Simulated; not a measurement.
# The 3-layer 2H-WS2 (2H stacking) under a gate

Aim: charge, voltage and capacitance of the 3-layer 2H-WS2 (2H stacking) in a field-effect set-up.

Calculated with an electronic-structure code; plane-wave DFT, PBE-D3(BJ), built-in PAW, in the first sound run; inputs show where later runs differ.

Report form: the programs' logs are mostly left out.

## Step 1: The starting structure

The cell holds 9 atoms: 6 S and 3 W. Cell: a = 3.180 Å, b = 3.180 Å, c = 63.827 Å, α = 90.0°, β = 90.0°, γ = 120.0°. Regions: layer 1: 2H-WS2, 3 atoms (2 S and 1 W); layer 2: 2H-WS2, 3 atoms (2 S and 1 W); layer 3: 2H-WS2, 3 atoms (2 S and 1 W). Vacuum lies along c.

## Step 2: Relaxation

The starting cell is a guess, so the in-plane lattice and the atoms are relaxed first, with the slab cut off from its images along the normal.

input.yaml

```yaml
crystal:
  lattice:
    - [3.18, 0.0, 0.0]
    - [-1.59, 2.753960784, 0.0]
    - [0.0, 0.0, 63.8268607003]
  atoms:
    - { symbol: S, position: [0.3333333333, 0.6666666667, 0.3713170245] }
    - { symbol: W, position: [0.0, 0.0, 0.3985439647] }
    - { symbol: S, position: [0.3333333333, 0.6666666667, 0.4257709048] }
    - { symbol: S, position: [0.0, 0.0, 0.4727730599] }
    - { symbol: W, position: [0.3333333333, 0.6666666667, 0.5] }
    - { symbol: S, position: [0.0, 0.0, 0.5272269401] }
    - { symbol: S, position: [0.3333333333, 0.6666666667, 0.5742290952] }
    - { symbol: W, position: [0.0, 0.0, 0.6014560353] }
    - { symbol: S, position: [0.3333333333, 0.6666666667, 0.6286829755] }
  periodic: [true, true, false]
kpoints:
  mp_grid: { grid: [12, 12, 1] }
hamiltonian:
  xc: pbe
  dispersion: d3bj
scf:
  occupations: { method: fermi_dirac, width: 0.05 }
  convergence: { dr2_threshold: 1.0e-09 }
relax:
  f_tol: 0.004
  max_steps: 90
  cell: {}
output:
  write_potential: true
  write_density: true
  volumetric_format: npy
```

On the command line:

```bash
> dft run input.yaml --threads 4 --pin off --max-ram 16384MiB --backend cpu --events-out ev --progress --plain --runs-dir out
```

Elapsed: 2.5 min, on 4 threads of Arm Neoverse V1, shared host; peak memory 1.2 GiB; 9.6 min of CPU time.

Step by step:

```csv
step,energy less that of the first step (eV),largest force component (eV/Å),volume (Å³)
1,0.0000,2.6844,558.97
2,-1.4029,0.6736,552.01
3,-1.4926,0.1587,549.02
4,-1.5192,0.0748,549.81
5,-1.5209,0.0078,550.67
6,-1.5211,0.0203,550.64
7,-1.5211,0.0006,550.54
8*,-1.5207,0.0006,550.54
```

Relaxation steps marked * repeat the geometry before them on a plane-wave basis chosen anew for their cell, so energy and pressure can jump there.

The run keeps the 12 symmetry operations that it works with, so distortions that break them were not tested.

```csv
cell as run,before,after,change
a (Å),3.180,3.156,-0.8 %
b (Å),3.180,3.156,-0.8 %
```

The atoms that moved most (Å, along periodic axes as changes of fractional coordinates times the final cell, across vacuum about the mean position):

```csv
atom,dx,dy,dz,length
S9,0.000,0.000,-0.557,0.557
S1,0.000,0.000,0.557,0.557
W2,0.000,0.000,0.396,0.396
W8,0.000,0.000,-0.396,0.396
S3,0.000,0.000,0.233,0.233
S7,0.000,0.000,-0.233,0.233
S4,0.000,0.000,0.164,0.164
S6,0.000,0.000,-0.164,0.164
```

The relaxed structure:

```cif
data_structure
_symmetry_space_group_name_H-M 'P 1'
_symmetry_Int_Tables_number 1
_cell_length_a 3.1559
_cell_length_b 3.1559
_cell_length_c 63.8269
_cell_angle_alpha 90.000
_cell_angle_beta 90.000
_cell_angle_gamma 120.000
_cell_volume 550.54
loop_
_atom_site_label
_atom_site_type_symbol
_atom_site_fract_x
_atom_site_fract_y
_atom_site_fract_z
_atom_site_occupancy
S1 S 0.33333 0.66667 0.38005 1
W2 W 0.00000 0.00000 0.40475 1
S3 S 0.33333 0.66667 0.42943 1
S4 S 0.00000 0.00000 0.47534 1
W5 W 0.33333 0.66667 0.50000 1
S6 S 0.00000 0.00000 0.52466 1
S7 S 0.33333 0.66667 0.57057 1
W8 W 0.00000 0.00000 0.59525 1
S9 S 0.33333 0.66667 0.61995 1
```

The lattice constant a goes from 3.180 to 3.156 Å.

## Step 3: Gated layer, added electrons 0, start network

The slab is cut off from its images along the normal. A charged sheet stands for each gate, the layer takes the opposite charge, and a barrier ahead of the sheet keeps electrons from leaking to it. The uncharged case sets the zero; a dense mesh is needed because few carriers fill a small part of the zone.

The cell differs from the one that the last finished run ended in (c 63.827 → 61.712 Å).

input.yaml

```yaml
crystal:
  lattice:
    - [3.1559230428, 0.0, 0.0]
    - [-1.5779615214, 2.7331095275, 0.0]
    - [0.0, 0.0, 61.7123057853]
  atoms:
    - { symbol: S, position: [0.3333333333, 0.6666666667, 0.3759379868] }
    - { symbol: W, position: [0.0, 0.0, 0.401488514] }
    - { symbol: S, position: [0.3333333333, 0.6666666667, 0.4270083684] }
    - { symbol: S, position: [0.0, 0.0, 0.4744900104] }
    - { symbol: W, position: [0.3333333333, 0.6666666667, 0.5] }
    - { symbol: S, position: [0.0, 0.0, 0.5255099896] }
    - { symbol: S, position: [0.3333333333, 0.6666666667, 0.5729916316] }
    - { symbol: W, position: [0.0, 0.0, 0.598511486] }
    - { symbol: S, position: [0.3333333333, 0.6666666667, 0.6240620132] }
  periodic: [true, true, false]
  symmetry: { detect: true }
kpoints:
  mp_grid: { grid: [54, 54, 1] }
  band_path:
    path: [[0, 0, 0], [0.5, 0, 0], [0.33333333, 0.33333333, 0], [0, 0, 0]]
    npoints: 16
hamiltonian:
  xc: pbe
  dispersion: d3bj
scf:
  occupations: { method: fermi_dirac, width: 0.02585 }
  convergence: { dr2_threshold: 1.0e-10 }
output:
  forces: true
  eigenvalues: true
  dos: { projected: true, e_range: [-3, 3], de: 0.01 }
  write_potential: true
  write_density: true
  volumetric_format: npy
  elf: true
external_charges:
  - { charge: 0, barrier: 10, axis: 3, height: 42.012, sigma: 0.25 }
```

Run time: 6.8 min. Hardware: 4 threads; peak memory 4.2 GiB; 27 min of CPU time.

This step gave:

```yaml
gap_on_the_k_mesh: 1.134 eV
gap_along_the_path: 1.135 eV
smallest_direct_gap_along_the_path: 1.854 eV
gap_the_smaller_of_path_and_mesh: 1.134 eV
potential_beyond_the_upper_barrier_and_gate_less_the_barrier_from_the_fermi_level: 4.568 eV
```

Running mean over a fixed 2.7 Å (it still follows the layers) of the planar mean; beyond a gate it holds the 10 eV model barrier. Table of electron's electrostatic potential energy less the Fermi level by z:

z (Å), electron's electrostatic potential energy less the Fermi level (eV) and a bar from the least value:
```
      5.0        4.6 ###################
      7.5        4.6 ###################
     10.0        4.6 ###################
     12.5        4.6 ###################
     15.0        4.6 ###################
     17.5        4.6 ###################
     20.0        4.6 ###################
     22.5       -2.0 ###########
     25.0      -12.0 
     27.5       -2.1 ###########
     30.0      -11.1 #
     32.5       -6.4 ######
     35.0       -4.2 #########
     37.5      -11.8 
     40.0        1.2 ###############
     42.5       11.4 ##########################
     45.0       14.6 ##############################
     47.5       14.6 ##############################
     50.0       14.6 ##############################
     52.5       14.6 ##############################
     55.0       14.6 ##############################
     57.5       14.6 ##############################
```

The density of states has structure finer than the step of the table below, so its rows give means over 0.2 eV, whole bins alone (the curve runs from -3 to 1.62 eV). Peaks (eV: height): -2.85: 8.38, -2.64: 9.22, -1.99: 13.5, -1.51: 7.28, 1.38: 10.5, 1.48: 13.6.

The density of states by energy, zero at the Fermi level of the run, which the smearing sets inside the gap; means over each step:

```csv
energy (eV),density of states (states/eV a cell)
-2.8,7.22
-2.6,6.96
-2.4,3.64
-2.2,5.07
-2.0,9.56
-1.8,6.48
-1.6,5.14
-1.4,2.56
-1.2,1.62
-1.0,0.774
-0.8,0.250
-0.6,0.191
-0.4,0
-0.2,0
0.0,0
0.2,0
0.4,0
0.6,0.704
0.8,1.84
1.0,4.48
1.2,5.93
1.4,8.25
```

Projected DOS per atom over height of the atomic layer and energy from the Fermi level. Layers: S W S S W S S W S from below.

Ten even steps from '0' (0.00 states/eV) to '9' (2.47 states/eV), each cell a mean:
```
392292293
161151161
141030141
020030020
000010000
000000000
000000000
000000000
000000000
000000000
000000000
000000000
000000000
010010010
020020020
141141141
161161161
262272262
121111121
313212313
313414313
423414324
```
Columns: height of the atomic layer (Å) from 23.2 to 38.5 (not evenly spaced); rows upwards: energy from the Fermi level (eV) from -2.98 to 1.62.

The electronic bands at the labelled points (eV, zero at the Fermi level of the run, which the smearing sets inside the gap):

```csv
point,band 36,band 37,band 38,band 39,band 40,band 41,band 42,band 43
Γ,-2.45,-1.51,-0.91,-0.54,1.81,1.81,1.82,1.82
halfway,-2.49,-2.07,-1.99,-1.96,0.96,1.24,1.38,1.48
M,-2.24,-2.15,-2.06,-2.00,1.84,1.87,1.88,2.16
halfway,-3.14,-1.65,-1.54,-1.45,1.49,1.54,1.57,2.24
K,-3.44,-1.20,-1.11,-1.03,0.82,0.84,0.84,1.68
halfway,-2.39,-2.01,-1.98,-1.97,0.59,0.90,1.23,1.62
Γ,-2.45,-1.51,-0.91,-0.54,1.81,1.81,1.82,1.82
```

ELF in the ca plane at fractional y = 0.667, with atoms of S and W within 0.2 Å of it. It is the smooth field of the valence electrons, not physical close to the nuclei.

Ten even steps from '0' (0.00) to '9' (0.94), each cell a mean:
```
00000000000000000123321232123310026777643235
00000000000000000012221232122210026887743336
00000000000000013567763222367764014677522224
00000000000000258998887323788898301244236752
00000000000001479994157424751499600012265364
00000000000001479994157424751399600012374265
00000000000001368998787323787898400234246763
00000000000000024678874222478875103566523323
```
Columns run along c (16.0 Å, from fractional 0.26 to 0.52 of the cell), rows up along a (3.2 Å). Atoms in or near the plane, at fractional coordinates: S at (0.38, 0.33), S at (0.43, 0.33), W at (0.50, 0.33).

Electrostatic potential energy in the ca plane at fractional y = 0.667, with atoms of S and W within 0.2 Å of it. With pseudopotentials it is smooth inside the atoms' cores, unlike the true potential.

Values in eV, 5 rows by 16 columns, each cell a mean:
```
  0   0   0   0   0   0  -1  -5 -19 -16  -4  -1  -4 -12  -7  -7
  0   0   0   0   0   0  -4 -10 -14 -12 -10  -3  -3  -8 -15 -15
  0   0   0   0   0   0 -16 -37 -10 -14 -38 -10  -1  -6 -39 -39
  0   0   0   0   0   0 -20 -40 -11 -17 -40 -13  -1  -6 -42 -42
  0   0   0   0   0   0  -7 -20 -11 -11 -20  -4  -2  -7 -24 -24
```
Columns run along c (16.0 Å, from fractional 0.26 to 0.52 of the cell; values clipped at the 3rd and 97th percentile), rows up along a (3.2 Å). Atoms in or near the plane, at fractional coordinates: S at (0.38, 0.33), S at (0.43, 0.33), W at (0.50, 0.33).

Valence density in the ca plane at fractional y = 0.667, with atoms of S and W within 0.2 Å of it. It is the smooth field of the valence electrons, not physical close to the nuclei.

Ten steps, logarithmic in the rise over the least value, from '0' (0.0 e/Å³) to '9' (5.0 e/Å³), each cell a mean:
```
00000000000000000123344565443321113455544444
00000000000000000123334565433321113455544444
00000000000000001234554455455432112344445554
00000000000000002456665444566654211234578985
00000000000000012566566434665665311223589997
00000000000000013566566434665665311223599997
00000000000000002466665444566664211234579986
00000000000000001245554454555542112344456654
```
Columns run along c (16.0 Å, from fractional 0.26 to 0.52 of the cell), rows up along a (3.2 Å). Atoms in or near the plane, at fractional coordinates: S at (0.38, 0.33), S at (0.43, 0.33), W at (0.50, 0.33).

The gap, the smaller of path and mesh, is 1.134 eV.

## Step 4: Gated layer, added electrons 1×10¹³ per cm²

Edit input.yaml of step 3 so:

```diff
@@ -17,2 +17,3 @@
   symmetry: { detect: true }
+total_charge: -0.008625
 kpoints:
@@ -31,3 +32,2 @@
   eigenvalues: true
-  dos: { projected: true, e_range: [-3, 3], de: 0.01 }
   write_potential: true
@@ -35,4 +35,4 @@
   volumetric_format: npy
-  elf: true
 external_charges:
   - { charge: 0, barrier: 10, axis: 3, height: 42.012, sigma: 0.25 }
+  - { charge: 0.008625, axis: 3, height: 43.512, sigma: 0.5 }
```

Run time: 8.1 min. Hardware: 4 threads; peak memory 4.2 GiB.

This step gave:

```
energy at zero smearing                                                             : -36577.6908 eV
potential beyond the upper barrier and gate, less the barrier, from the Fermi level : 3.213 eV
```

Electronic bands along the path, in eV, zero at the Fermi level:

```csv
point,band 36,band 37,band 38,band 39,band 40,band 41,band 42,band 43
Γ,-3.00,-2.07,-1.47,-1.08,1.21,1.21,1.28,1.28
halfway,-3.04,-2.65,-2.55,-2.48,0.40,0.68,0.81,0.92
M,-2.77,-2.73,-2.62,-2.53,1.24,1.33,1.37,1.59
halfway,-3.68,-2.22,-2.10,-1.98,0.90,0.99,1.05,1.69
K,-3.97,-1.77,-1.67,-1.56,0.21,0.30,0.34,1.13
halfway,-2.93,-2.61,-2.53,-2.48,0.04,0.33,0.68,1.06
Γ,-3.00,-2.07,-1.47,-1.08,1.21,1.21,1.28,1.28
```

Against the uncharged case this takes +1.36 V.

## Step 5: Gated layer, added electrons 3×10¹³ per cm²

Edit input.yaml of step 4 so:

```diff
@@ -17,3 +17,3 @@
   symmetry: { detect: true }
-total_charge: -0.008625
+total_charge: -0.025876
 kpoints:
@@ -37,2 +37,2 @@
   - { charge: 0, barrier: 10, axis: 3, height: 42.012, sigma: 0.25 }
-  - { charge: 0.008625, axis: 3, height: 43.512, sigma: 0.5 }
+  - { charge: 0.025876, axis: 3, height: 43.512, sigma: 0.5 }
```

Run time: 7.9 min. Hardware: 4 threads; peak memory 4.2 GiB.

Against the uncharged case this takes +2.89 V.

## Step 6: Gated layer, added electrons 6×10¹³ per cm²

Edit input.yaml of step 5 so:

```diff
@@ -17,3 +17,3 @@
   symmetry: { detect: true }
-total_charge: -0.025876
+total_charge: -0.051753
 kpoints:
@@ -37,2 +37,2 @@
   - { charge: 0, barrier: 10, axis: 3, height: 42.012, sigma: 0.25 }
-  - { charge: 0.025876, axis: 3, height: 43.512, sigma: 0.5 }
+  - { charge: 0.051753, axis: 3, height: 43.512, sigma: 0.5 }
```

Wall time 7.6 min (4 threads); peak memory 4.2 GiB.

Against the uncharged case this takes +5.05 V.

## Step 7: Gated layer, added electrons 10×10¹³ per cm²

Edit input.yaml of step 6 so:

```diff
@@ -17,3 +17,3 @@
   symmetry: { detect: true }
-total_charge: -0.051753
+total_charge: -0.086255
 kpoints:
@@ -37,2 +37,2 @@
   - { charge: 0, barrier: 10, axis: 3, height: 42.012, sigma: 0.25 }
-  - { charge: 0.051753, axis: 3, height: 43.512, sigma: 0.5 }
+  - { charge: 0.086255, axis: 3, height: 43.512, sigma: 0.5 }
```

Wall time 8.2 min (4 threads); peak memory 4.2 GiB.

Running mean over a fixed 2.7 Å (it still follows the layers) of the planar mean; beyond a gate it holds the 10 eV model barrier. Electron's electrostatic potential energy less the Fermi level against z:

```csv
z (Å),electron's electrostatic potential energy less the Fermi level (eV)
6,4.24
8,4.24
10,4.24
12,4.24
14,4.24
16,4.24
18,4.24
20,4.21
22,-0.693
24,-12.0
26,-9.52
28,-2.39
30,-11.5
32,-10.7
34,-2.56
36,-11.4
38,-11.5
40,-0.789
42,4.52
44,7.15
46,6.76
48,6.76
50,6.76
52,6.76
54,6.76
56,6.76
```

Against the uncharged case this takes +7.80 V.

## Step 8: Gated layer, added electrons -1×10¹³ per cm²

Edit input.yaml of step 7 so:

```diff
@@ -17,3 +17,3 @@
   symmetry: { detect: true }
-total_charge: -0.086255
+total_charge: 0.008625
 kpoints:
@@ -37,2 +37,2 @@
   - { charge: 0, barrier: 10, axis: 3, height: 42.012, sigma: 0.25 }
-  - { charge: 0.086255, axis: 3, height: 43.512, sigma: 0.5 }
+  - { charge: -0.008625, axis: 3, height: 43.512, sigma: 0.5 }
```

Wall time 7.9 min (4 threads); peak memory 4.1 GiB; 31 min of CPU time.

The electronic bands at the labelled points (eV, zero at the Fermi level):

```csv
point,band 36,band 37,band 38,band 39,band 40,band 41,band 42,band 43
Γ,-1.86,-0.93,-0.32,0.03,2.35,2.35,2.37,2.37
halfway,-1.91,-1.52,-1.44,-1.33,1.53,1.84,1.93,2.05
M,-1.63,-1.60,-1.50,-1.38,2.38,2.41,2.53,2.72
halfway,-2.55,-1.10,-0.96,-0.84,2.03,2.09,2.20,2.80
K,-2.82,-0.65,-0.54,-0.42,1.36,1.37,1.50,2.24
halfway,-1.78,-1.47,-1.44,-1.32,1.16,1.49,1.81,2.18
Γ,-1.86,-0.93,-0.32,0.03,2.35,2.35,2.37,2.37
```

Against the uncharged case this takes -1.39 V.

## Step 9: Gated layer, added electrons -3×10¹³ per cm²

Edit input.yaml of step 8 so:

```diff
@@ -17,3 +17,3 @@
   symmetry: { detect: true }
-total_charge: 0.008625
+total_charge: 0.025876
 kpoints:
@@ -37,2 +37,2 @@
   - { charge: 0, barrier: 10, axis: 3, height: 42.012, sigma: 0.25 }
-  - { charge: -0.008625, axis: 3, height: 43.512, sigma: 0.5 }
+  - { charge: -0.025876, axis: 3, height: 43.512, sigma: 0.5 }
```

It took 7.7 min on 4 threads; peak memory 4.1 GiB; 31 min of CPU time.

Against the uncharged case this takes -3.03 V.

## Step 10: Gated layer, added electrons -6×10¹³ per cm²

Edit input.yaml of step 9 so:

```diff
@@ -17,3 +17,3 @@
   symmetry: { detect: true }
-total_charge: 0.025876
+total_charge: 0.051753
 kpoints:
@@ -32,2 +32,3 @@
   eigenvalues: true
+  dos: { projected: true, e_range: [-3, 3], de: 0.01 }
   write_potential: true
@@ -35,4 +36,5 @@
   volumetric_format: npy
+  elf: true
 external_charges:
   - { charge: 0, barrier: 10, axis: 3, height: 42.012, sigma: 0.25 }
-  - { charge: -0.025876, axis: 3, height: 43.512, sigma: 0.5 }
+  - { charge: -0.051753, axis: 3, height: 43.512, sigma: 0.5 }
```

Wall time 8.8 min (4 threads); peak memory 4.1 GiB; 35 min of CPU time.

Against the uncharged case this takes -5.39 V.

## Step 11: Gated layer, added electrons -10×10¹³ per cm²

Edit input.yaml of step 10 so:

```diff
@@ -17,3 +17,3 @@
   symmetry: { detect: true }
-total_charge: 0.051753
+total_charge: 0.086255
 kpoints:
@@ -39,2 +39,2 @@
   - { charge: 0, barrier: 10, axis: 3, height: 42.012, sigma: 0.25 }
-  - { charge: -0.051753, axis: 3, height: 43.512, sigma: 0.5 }
+  - { charge: -0.086255, axis: 3, height: 43.512, sigma: 0.5 }
```

Elapsed: 8.4 min, on 4 threads; peak memory 4.1 GiB.

Against the uncharged case this takes -8.47 V.

## Step 12: The series together

This step: plane-wave DFT, PBE-D3(BJ), built-in PAW; charging by gates.

The potential behind each gate is read from every run and counted from the uncharged case.

Voltage on the gate against the layer's Fermi level, from the uncharged case. The gate voltage by added electrons:

```csv
added electrons (10¹³ per cm²),gate voltage (V)
-10.00,-8.47
-6.00,-5.39
-3.00,-3.03
-1.00,-1.39
0.00,0
1.00,1.36
3.00,2.89
6.00,5.05
10.00,7.80
```

Charge step over voltage step between neighbouring densities. Total capacitance against added electrons:

```csv
added electrons (10¹³ per cm²),total capacitance (µF/cm²)
-8.00,2.08
-4.50,2.04
-2.00,1.96
-0.50,1.15
0.50,1.18
2.00,2.09
4.50,2.22
8.00,2.33
```

[end of part 1 of 2]

[Logs are printed without paths, hosts, clocks, repeated set-up lines and the standing remarks that a program may print on its own settings, such as how far it seeks lower states.]

[Hosts, paths, dates, database ids (printed as entryN), source tags and the programs' standing remarks are cut or masked in the printed files.]

[Maps of the electrostatic potential energy from the program leave out the sawtooth potential of an applied field or a dipole correction, so their vacuum need not be flat; planar profiles and work functions include it.]
